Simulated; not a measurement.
**KLiF3 (built on the sites of a database entry of KAgF3): phonon inputs changed**

Wanted: the effect of changed and faulty phonon settings on KLiF3 (built on the sites of a database entry of KAgF3).

Method: DFT LDA, scalar-relativistic, plane waves, PAW.

The structure was built from a prototype and need not be the compound's stable phase.

## Step 1: The structure

The structure is orthorhombic, space group Cmmm (No. 65). The conventional cell has a = 5.270 Å, b = 5.528 Å, c = 3.823 Å, α = 90.00°, β = 90.00°, γ = 90.00°. Nearest to K lie 12 F at 2.64 to 2.76 Å. Nearest to Li lie 6 F at 1.91 Å. F has 2 Li at 1.91 Å and 4 K at 2.70 Å nearest. Nearest to F lie 2 Li at 1.91 Å and 4 K at 2.64 to 2.76 Å. Farther neighbours and most contacts between anions are not listed.

## Step 2: Linear response at the zone centre

The cell comes from relaxations at this level that are not shown. The zone centre comes first: it holds the modes that light can see, as far as symmetry allows. No field response is asked, since the mesh shows no gap.

Contents of input.yaml:

```yaml
crystal:
  lattice:
    - [2.6352098271, -2.7640039222, 0.0]
    - [2.6352098271, 2.7640039222, 0.0]
    - [0.0, 0.0, 3.8230002239]
  atoms:
    - { symbol: K, position: [0.0, 0.0, 0.5] }
    - { symbol: Li, position: [0.5, 0.5, 0.0] }
    - { symbol: F, position: [0.5, 0.0, 0.0] }
    - { symbol: F, position: [0.0, 0.5, 0.0] }
    - { symbol: F, position: [0.5, 0.5, 0.5] }
kpoints:
  mp_grid: { grid: [12, 12, 12] }
hamiltonian:
  xc: lda
scf:
  occupations: { method: methfessel_paxton, width: 0.2 }
output:
  eigenvalues: true
phonons:
  method: dfpt
```

On the command line:

```sh
$ dft run input.yaml --threads 8 --pin off --max-ram 14336MiB --backend cpu --events-out ev --progress --plain --runs-dir out
```

Numbers of over 12 decimals in the logs are rounded to 6 here.

Output:

```text
zone centre: on kpoints.mp_grid the ground state, and the responses unless they are solved on pairs of k-points, stand on 518 of the mesh's 1728 k-points, reduced under 4 symmetry operations, with k and −k counted as one. Each operation leaves every solved displacement unchanged or reverses it
Engine: dft, x86_64-unknown-linux-gnu
Pseudopotentials: kind: paw
Pseudopotential: K, paw, valence charge 9, recommended cutoff 420 eV (normal), K.paw
Pseudopotential: Li, paw, valence charge 3, recommended cutoff 420 eV (normal), Li.paw
Pseudopotential: F, paw, valence charge 7, recommended cutoff 420 eV (normal), F.paw
Functional definition: SPW92
  exchange = slater_x
  correlation = pw_c
Crystal: 5 atoms, lattice volume = 55.691 Å³
Basis set: ecut = 420 eV, 1081 PW (Γ), exchange–correlation on 54×54×54 points (8 copies of the dense FFT grid, shifted against one another)
Bands: 22, of which v1, the nominal top of the filled ones, is band 17 counted from 1 (16 counted from 0)
Symmetry: 8 space group operations
k-points: 518 of 1728 (irreducible under 4 space group operations)
Non-local potential: K, projectors of the file, l = 0: 3, l = 1: 2, l = 2: 2
Non-local potential: Li, projectors of the file, l = 0: 3, l = 1: 2, l = 2: 1
Non-local potential: F, projectors of the file, l = 0: 2, l = 1: 2, l = 2: 1
PAW form: soft (Blöchl's): semilocal exchange-correlation on the pseudo side does not see the compensation charge
PAW frozen core: K, regenerated for the run's functional, and the local potential with it (the file was generated under x = pbe(κ = 0.804, μ = 0.219515), c = pbe(β = 0.066725))
PAW frozen core: F, regenerated for the run's functional, and the local potential with it (the file was generated under x = pbe(κ = 0.804, μ = 0.219515), c = pbe(β = 0.066725))
PAW one-centre angular grid: K, 110 points (default); XC on 64 Gauss nodes
PAW one-centre angular grid: Li, 110 points (default); XC on 64 Gauss nodes
PAW one-centre angular grid: F, 110 points (default); XC on 64 Gauss nodes
Initial density: superposition of atomic densities (neutral atoms: chi_scale 0, normalization atom), corrected by the library's trained network
Initial wavefunctions: pseudopotential atomic-orbital guess
Functional: x = slater, c = lda
SCF iter   1: F=—  HF=-4082.093219 eV  |F-HF|=—  |Δ(HF+E_count)|=         —  Δρ=2.26e-2  dr2=1.79e-1  ethr=1.77e-3  ⟨swp⟩=4.5  Hψ=49344  notcnv=0
preconditioner: auto → LDOS  [metal: Δε(μ)=0.001 eV  Ē_g=18.811 eV  σ=0.200 eV  W_gap=0.01  n_scr=18 (ndim 8)  ℏωp=27.7 eV  f_vac=0.016  D(μ)=9.02/eV (n_scr^D=154)  β→1.0]
SCF iter   2: F=—  HF=-4082.037747 eV  |F-HF|=—  |Δ(HF+E_count)|=   5.55e-2  S|Δr|=    0.00e0  Δρ=9.32e-3  dr2=2.48e-2  ethr=5.42e-4  ⟨swp⟩=2.7  Hψ=24053  notcnv=0  defer=1
preconditioner: auto → Kerker (q_TF=auto, 2.500 Å⁻¹)  [metal: Δε(μ)=0.000 eV  Ē_g=18.912 eV  σ=0.200 eV  W_gap=0.00  n_scr=18 (ndim 8)  ℏωp=27.7 eV  f_vac=0.008  D(μ)=9.58/eV (n_scr^D=170)  β→0.5]
SCF iter   3: F=—  HF=-4082.034651 eV  |F-HF|=—  |Δ(HF+E_count)|=   3.10e-3  S|Δr|=    0.00e0  Δρ=8.69e-3  dr2=2.64e-2  ethr=7.52e-5  ⟨swp⟩=2.0  Hψ=15310  notcnv=0  defer=172
SCF iter   4: F=—  HF=-4082.033171 eV  |F-HF|=—  |Δ(HF+E_count)|=   1.48e-3  S|Δr|=    0.00e0  Δρ=2.34e-3  dr2=1.74e-3  ethr=7.52e-5  ⟨swp⟩=1.0  Hψ=10923  notcnv=0  defer=167
SCF iter   5: F=—  HF=-4082.032795 eV  |F-HF|=—  |Δ(HF+E_count)|=   3.76e-4  S|Δr|=    0.00e0  Δρ=1.20e-3  dr2=6.91e-4  ethr=5.28e-6  ⟨swp⟩=2.0  Hψ=15784  notcnv=0  defer=200
SCF iter   6: F=—  HF=-4082.032730 eV  |F-HF|=—  |Δ(HF+E_count)|=   6.54e-5  S|Δr|=    0.00e0  Δρ=3.23e-4  dr2=4.15e-5  ethr=2.10e-6  ⟨swp⟩=1.0  Hψ=10878  notcnv=0  defer=200
SCF iter   7: F=—  HF=-4082.032726 eV  |F-HF|=—  |Δ(HF+E_count)|=   3.27e-6  S|Δr|=    0.00e0  Δρ=8.12e-5  dr2=2.90e-6  ethr=1.26e-7  ⟨swp⟩=1.0  Hψ=10878  notcnv=0  defer=200
SCF iter   8: F=—  HF=-4082.032726 eV  |F-HF|=—  |Δ(HF+E_count)|=   7.51e-7  S|Δr|=    0.00e0  Δρ=3.25e-5  dr2=7.01e-7  ethr=8.79e-9  ⟨swp⟩=2.0  Hψ=18683  notcnv=0  defer=250
SCF iter   9: F=—  HF=-4082.032725 eV  |F-HF|=—  |Δ(HF+E_count)|=   1.80e-7  S|Δr|=    0.00e0  Δρ=9.60e-6  dr2=4.72e-8  ethr=2.12e-9  ⟨swp⟩=2.1  Hψ=16162  notcnv=0  defer=250
SCF iter  10: F=—  HF=-4082.032725 eV  |F-HF|=—  |Δ(HF+E_count)|=   1.64e-8  S|Δr|=    0.00e0  Δρ=5.37e-6  dr2=7.33e-9  ethr=1.43e-10  ⟨swp⟩=2.1  Hψ=19268  notcnv=0  defer=252
SCF iter  11: F=—  HF=-4082.032725 eV  |F-HF|=—  |Δ(HF+E_count)|=   1.51e-9  S|Δr|=    0.00e0  Δρ=2.65e-6  dr2=2.54e-9  ethr=2.22e-11  ⟨swp⟩=2.4  Hψ=19526  notcnv=0  defer=246
SCF iter  12: F=—  HF=-4082.032725 eV  |F-HF|=—  |Δ(HF+E_count)|=  1.51e-10  S|Δr|=    0.00e0  Δρ=2.97e-7  dr2=4.79e-11  ethr=7.70e-12  ⟨swp⟩=1.0  Hψ=10882  notcnv=0  defer=244
SCF iter  13: F=-4082.032725 eV  HF=-4082.032725 eV  |F-HF|=3.18e-12  |Δ(HF+E_count)|=  5.46e-12  S|Δr|=    0.00e0  Δρ=9.76e-8  dr2=4.71e-12  ethr=1.00e-12  ⟨swp⟩=9.0  Hψ=52421  notcnv=0
SCF 1 converged in 13 iterations: F = -4082.032725 eV  dr2 = 4.71e-12
  greatest PAW one-centre occupation: 1.000 electrons in one spin orbital (limit 2), on the Li atom at site 1 (counted from 0), in its partial waves of l = 0
DFPT response loops at Γ: preconditioner auto → Kerker (q_TF=auto, 2.500 Å⁻¹) (partly filled bands, converged f_vac=0.010); β = 1.00, the filter's whole step (`scf.mixing.beta` (0.50) is not read by the response loops under this deck's `scf.mixing.preconditioner`; to damp them name `kerker` or `kerker_dos`, under which they read `scf.mixing.beta`, and type it under 1.00, their step now; both keys bind the ground state too); Broyden in place of MSR1
SCF converged after 13 iterations
Stability not checked: this state was not tested for a lower state beside it, because cold or Methfessel-Paxton smearing, or corrected tetrahedra, fill the levels in a way that the test cannot read (fill_not_monotonic; see scf.lower_state_search)
Free energy (F): -4082.032725 eV
Harris-Foulkes:  -4082.032725 eV  (|F-HF|=3.18e-12)
Internal energy: -4082.007941 eV  (E = F + TS)
E sigma→0 (E₀):  -4082.026529 eV
Entropy (-TS):   -0.024785 eV (-4.957 meV/atom)
Fermi energy:    1.292655 eV
Step filling:    the computed levels leave a gap of 0.0000 eV = 0.0 smearing widths at the electron count; against every level under it full and every level over it empty, smearing changes F+E_penalty+E_count by -12.259 meV and its σ→0 estimate by -6.063 meV
--- Per-component energies (eV) ---
  E_band       = -266.073349
  E_kinetic    = 889.684611
  E_local      = -2101.576175  (includes V_loc(G=0)·N_el)
  E_nonlocal   = 210.866445
  E_hartree    = 728.198156
  E_xc         = -377.514714
  E_vxc        = -480.169779  (∫ρ·V_xc dr)
  E_paw        = -1322.353612  (= ΣΔE_a)
  E_vpaw       = -241.280682  (= ΣTr[D̂ρ^β])
  E_aug_tail   = 0.005916  (compensation charges beyond the density's cutoff)
  E_ewald      = -2109.915822
  E_core_change = 0.597255  (= ΣΔE_core)
  E_smearing   = -0.024785  (= −TS)
  E_closure    = -0.000000  (closes the sum)
  Σ components = -4082.032725   (vs F -4082.032725, Δ=0.00e0)
--- Band table (eV; the first three rows and the last of 518) ---
  k-point 0: bands = [... 13 lower, 0.8103, 1.2728, 1.3315, 1.3940, 10.5347, 11.8601, 11.8792, 14.5155, ... 1 higher]
  k-point 1: bands = [... 13 lower, 0.7945, 1.2519, 1.2750, 1.3782, 10.6566, 11.9512, 11.9576, 14.5466, ... 1 higher]
  k-point 2: bands = [... 13 lower, 0.7530, 1.1165, 1.1921, 1.3346, 10.9945, 12.1504, 12.2464, 14.6306, ... 1 higher]
  k-point 517: bands = [... 13 lower, 1.1451, 1.4186, 1.4342, 1.4398, 12.5360, 12.6867, 12.7933, 16.3203, ... 1 higher]
--- Phonons (Γ-DFPT): 12 representative perturbations + reference, on 518 of 1728 k-points (Σ response iterations 39) ---
  k mesh reduced under 4 symmetry operations, with k and −k counted as one. Each operation leaves every solved displacement unchanged or reverses it
  ASR residual: 3.416e-5 → 0.000e0 eV/Å²; symmetrization residual: 2.200e-6 eV/Å²
  ASR residual per site (eV/Å²): 1.18e-5 1.11e-5 2.20e-5 2.20e-5 3.42e-5
  Γ frequencies (cm⁻¹): 0.00 0.00 0.00 153.16 176.35 177.05 180.01 182.21 206.94 252.71 259.94 269.17 443.74 447.83 461.96
  non-analytic LO–TO correction: not included (Born effective charges unavailable; polar crystals: no LO–TO splitting at Γ)
```

The job ended after 50 s (8 threads of Intel Xeon 6975P-C (Granite Rapids), shared host; peak memory 2 GiB; 5.7 min of CPU time).

The column dr2 measures how far the density is from self-consistency, as an energy; F and HF (Harris–Foulkes) agree once it is small.

Numbers from this step:

- volume per atom: 11.14 Å³
- gap on the k-mesh: 0 eV
- sum-rule residual before enforcement: 3.42e-5 eV/Å²
- point group: mmm
- highest optical mode at the zone centre (no LO-TO term): 462.0 cm⁻¹
- lowest optical zone-centre mode: 153.2 cm⁻¹

Patterns of degenerate modes are one choice out of their space. Modes at Γ, with each element's share of the kinetic energy:

| mode | frequency (cm⁻¹) | symmetry | K % | Li % | F % |
| --- | --- | --- | --- | --- | --- |
| 1 | 0.0 | acoustic | 38 | 7 | 55 |
| 2 | 0.0 | acoustic | 38 | 7 | 55 |
| 3 | 0.0 | acoustic | 38 | 7 | 55 |
| 4 | 153.2 | B2u | 37 | 2 | 61 |
| 5 | 176.3 | B1u | 61 | 4 | 36 |
| 6 | 177.1 | B2u | 24 | 2 | 74 |
| 7 | 180.0 | B3u | 33 | 2 | 65 |
| 8 | 182.2 | Au | 0 | 0 | 100 |
| 9 | 206.9 | B3u | 26 | 3 | 71 |
| 10 | 252.7 | B2u | 1 | 11 | 89 |
| 11 | 259.9 | B1u | 1 | 12 | 87 |
| 12 | 269.2 | B3u | 2 | 12 | 86 |
| 13 | 443.7 | B3u | 0 | 77 | 22 |
| 14 | 447.8 | B1u | 0 | 78 | 22 |
| 15 | 462.0 | B2u | 0 | 79 | 21 |

Displacements in mode 4 (153.2 cm⁻¹), the largest set to 1:
```
K1   0.00 -0.63  0.00
Li2  0.00  0.34  0.00
F3   0.41  0.09  0.00
F4  -0.41  0.09  0.00
F5   0.00  1.00  0.00
```

Displacements in mode 15 (462.0 cm⁻¹), the largest set to 1:
```
K1   0.00 -0.02  0.00
Li2  0.00  1.00  0.00
F3  -0.15 -0.16  0.00
F4   0.15 -0.16  0.00
F5   0.00  0.00  0.00
```

Before it was imposed, the acoustic sum rule was missed by 3.4e-5 eV/Å². Small misses are needed for a sound result but don't prove that mesh and cutoff are converged. The lowest optical mode is real, 153 cm⁻¹.

## Step 3: The dispersion

Stability and thermal properties need the whole zone. Linear response on a 2×2×2 q mesh gives force constants as far as a supercell of that size would.

Changes to input.yaml since step 2:

```diff
@@ -21 +21,10 @@
   method: dfpt
+  qmesh: [2, 2, 2]
+  temperatures: { t_max: 1000, t_step: 50 }
+  qpath:
+    path:
+      - [[0.0, 0.0, 0.0], [-0.5, 0.5, 0.0], [-0.47724435, 0.52275565, 0.0]]
+      - [[0.47724435, 0.47724435, 0.0], [0.0, 0.0, 0.0], [0.0, 0.0, 0.5], [0.47724435, 0.47724435, 0.5]]
+      - [[-0.47724435, 0.52275565, 0.5], [-0.5, 0.5, 0.5], [-0.5, 0.5, 0.0]]
+      - [[0.0, 0.0, 0.0], [0.0, 0.5, 0.0], [0.0, 0.5, 0.5], [0.0, 0.0, 0.5], [-0.5, 0.5, 0.5]]
+    npoints: 10
```

Output:

```text
[...]
Crystal: 5 atoms, lattice volume = 55.691 Å³
Basis set: ecut = 420 eV, 1081 PW (Γ), exchange–correlation on 54×54×54 points (8 copies of the dense FFT grid, shifted against one another)
Bands: 22, of which v1, the nominal top of the filled ones, is band 17 counted from 1 (16 counted from 0)
Symmetry: 8 space group operations
k-points: 301 of 1728
[...]
SCF iter   1: F=—  HF=-4082.093225 eV  |F-HF|=—  |Δ(HF+E_count)|=         —  Δρ=2.26e-2  dr2=1.79e-1  ethr=1.77e-3  ⟨swp⟩=4.5  Hψ=28693  notcnv=0
[...]
SCF iter  13: F=-4082.032725 eV  HF=-4082.032725 eV  |F-HF|=3.18e-12  |Δ(HF+E_count)|=  5.46e-12  S|Δr|=    0.00e0  Δρ=9.78e-8  dr2=4.73e-12  ethr=1.00e-12  ⟨swp⟩=9.0  Hψ=30626  notcnv=0
SCF 1 converged in 13 iterations: F = -4082.032725 eV  dr2 = 4.73e-12
[...]
phonons: the bands overlap, so this run is a metal and interpolates without the dipole-dipole term. If the crystal is really an insulator or semiconductor, its LO-TO splitting is missing
NSCF: frozen V_eff on 301 k-points
[...]
DFPT response loops at q = (0, 0, 0) (fractional): preconditioner auto → Kerker (q_TF=auto, 2.500 Å⁻¹) (partly filled bands, converged f_vac=0.010); β = 1.00, the filter's whole step (`scf.mixing.beta` (0.50) is not read by the response loops under this deck's `scf.mixing.preconditioner`; to damp them name `kerker` or `kerker_dos`, under which they read `scf.mixing.beta`, and type it under 1.00, their step now; both keys bind the ground state too); Broyden in place of MSR1
[...]
SCF converged after 13 iterations
[...]
Free energy (F): -4082.032725 eV
[...]
Internal energy: -4082.007941 eV  (E = F + TS)
E sigma→0 (E₀):  -4082.026529 eV
Entropy (-TS):   -0.024785 eV (-4.957 meV/atom)
Fermi energy:    1.292655 eV
[...]
--- Band table (eV; the first three rows and the last of 301) ---
  k-point 0: bands = [... 13 lower, 0.8103, 1.2728, 1.3315, 1.3940, 10.5347, 11.8601, 11.8792, 14.5155, ... 1 higher]
  k-point 1: bands = [... 13 lower, 0.7945, 1.2519, 1.2750, 1.3782, 10.6566, 11.9512, 11.9576, 14.5466, ... 1 higher]
  k-point 2: bands = [... 13 lower, 0.7530, 1.1165, 1.1921, 1.3346, 10.9945, 12.1504, 12.2464, 14.6306, ... 1 higher]
  k-point 300: bands = [... 13 lower, 1.1451, 1.4186, 1.4342, 1.4398, 12.5360, 12.6867, 12.7933, 16.3203, ... 1 higher]
--- Phonons (Γ-DFPT): 12 representative perturbations + reference (Σ response iterations 39) ---
  ASR residual: 3.528e-5 → 0.000e0 eV/Å²; symmetrization residual: 2.214e-6 eV/Å²
  ASR residual per site (eV/Å²): 1.20e-5 1.10e-5 2.21e-5 2.21e-5 3.53e-5
[...]
--- Phonons (arbitrary-q DFPT): 6 irreducible q on the 2×2×2 mesh ---
  q = [0.0000, 0.0000, 0.0000] (star 1, of the zone-centre solve; hermiticity 8.29e-7, symmetrization 2.16e-13): 0.00 0.00 0.00 153.16 176.35 177.05 180.01 182.21 206.94 252.71 259.94 269.17 443.74 447.83 461.96
  q = [0.0000, 0.0000, -0.5000] (star 1, 12 solved perturbations in 4263 linear systems a pass and spin channel, the states on 518 of 1728 k-point pairs; hermiticity 9.98e-7, symmetrization 1.58e-12): 103.26 104.45 111.57 122.04 153.51 156.53 157.38 189.62 211.41 225.53 237.41 258.30 380.60 442.50 461.37
  q = [0.0000, -0.5000, 0.0000] (star 2, 15 solved perturbations on 518 of 1728 k-point pairs; hermiticity 1.05e-6, symmetrization 7.37e-14): 95.83 98.89 103.68 117.94 158.72 164.59 179.94 182.00 185.40 231.62 236.85 263.29 387.06 446.90 453.20
[...]
sum rule: each row above includes the acoustic sum rule's correction from the zone centre's row sums; it moved no ω² by more than (0.71 cm⁻¹)²
  mesh force constants: q→R imaginary residual 6.83e-18; ASR residual 3.528e-5 → 0.000e0 eV/Å²; symmetrization residual 8.882e-16 eV/Å²
  interpolated dispersion: 114 rows × 15 modes
  density of states and harmonic sums: on the 16×16×16 q-mesh, interpolated from the force constants of a 2×2×2 supercell (no non-analytic term)
  largest difference from the sums on the solved wave vectors: F 8.57e-2 eV, S 1.18e-4 and C_V 3.23e-5 eV/K
  zero-point energy: 0.207806 eV/cell   skipped modes (ω ≤ 0): 3   left out of the sums: 4.88e-5 of the cell's modes: C_V's classical limit lies that fraction below 3 k_B per atom; for a crystal, a wire or a layer, F and S can be off by more, and a phonons.interpolated_qmesh denser along its periods is the remedy for the sampling
```

Wall time 4.3 min (8 threads); peak memory 1.9 GiB.

Numbers from this step:

```
sum-rule residual before enforcement                    : 3.53e-5 eV/Å²
lowest frequency on the path                            : 0 cm⁻¹
highest frequency on the path or at a solved wavevector : 462 cm⁻¹
mean frequency                                          : 223.5 cm⁻¹
Debye temperature (second moment)                       : 462 K
logarithmic mean frequency                              : 198.3 cm⁻¹
lowest mode on the q mesh (acoustic modes at Γ apart)   : 95.83 cm⁻¹
zero-point energy per atom                              : 41.56 meV
heat capacity at 300 K                                  : 22.34 J/(mol atoms K)
vibrational entropy at 300 K                            : 27.59 J/(mol atoms K)
```

Frequencies (cm⁻¹) solved at each irreducible wavevector; negative means imaginary. Frequencies by wavevector, by row:

| q in reciprocal lattice units | star | mode 1 | mode 2 | mode 3 | mode 4 | mode 13 | mode 14 | mode 15 |
| --- | --- | --- | --- | --- | --- | --- | --- | --- |
| 0 0 0 | 1 | 0 | 0 | 0 | 153.2 | 443.7 | 447.8 | 462 |
| 0 0 -0.5 | 1 | 103.3 | 104.5 | 111.6 | 122 | 380.6 | 442.5 | 461.4 |
| 0 -0.5 0 | 2 | 95.8 | 98.9 | 103.7 | 117.9 | 387.1 | 446.9 | 453.2 |
| 0 -0.5 -0.5 | 2 | 109.5 | 115.1 | 130.7 | 140.9 | 363.4 | 369.6 | 452.6 |
| -0.5 -0.5 0 | 1 | 118 | 120.5 | 132.8 | 136.1 | 370.5 | 373.5 | 446.5 |
| -0.5 -0.5 -0.5 | 1 | 117.6 | 135.3 | 143.7 | 146.4 | 349.9 | 354.9 | 361.2 |

Symmetry leaves 6 wavevectors to solve. The lowest mode among them, the acoustic zeros apart, lies at q = (0, -0.5, 0) and is real, 95.8 cm⁻¹.

## Step 4: Test: Raman on, field off

The change under test: Raman on, field off. Against the base run the input also has no q mesh and a cap on SCF iterations.

input.yaml, the sections that differ from step 3:

```yaml
scf:
  occupations: { method: methfessel_paxton, width: 0.2 }
  max_iter: 80
phonons:
  method: dfpt
  raman: true
  dielectric: false
# crystal, kpoints, hamiltonian, output: as in step 3
```

Output:

```text
Error: invalid value for `phonons.raman`: set without dielectric: true under method: dfpt — Raman tensors are formed of the response to a field; remove raman, or set dielectric: true
```

Elapsed: 0.02 s, on 8 threads; peak memory 0.04 GiB.

The input was rejected at the start.

The program's message: “Error: invalid value for `phonons.raman`: set without dielectric: true under method: dfpt — Raman tensors are formed of the response to a field; remove raman, or set dielectric: true”

The fault put into the input: Raman tensors without the field response.

(Continued in part 2 of 2.)

[Logs are printed without paths, hosts, clocks, repeated set-up lines and the standing remarks that a program may print on its own settings, such as how far it seeks lower states.]

[Hosts, paths, dates, database ids (printed as entryN), source tags and the programs' standing remarks are cut or masked in the printed files.]
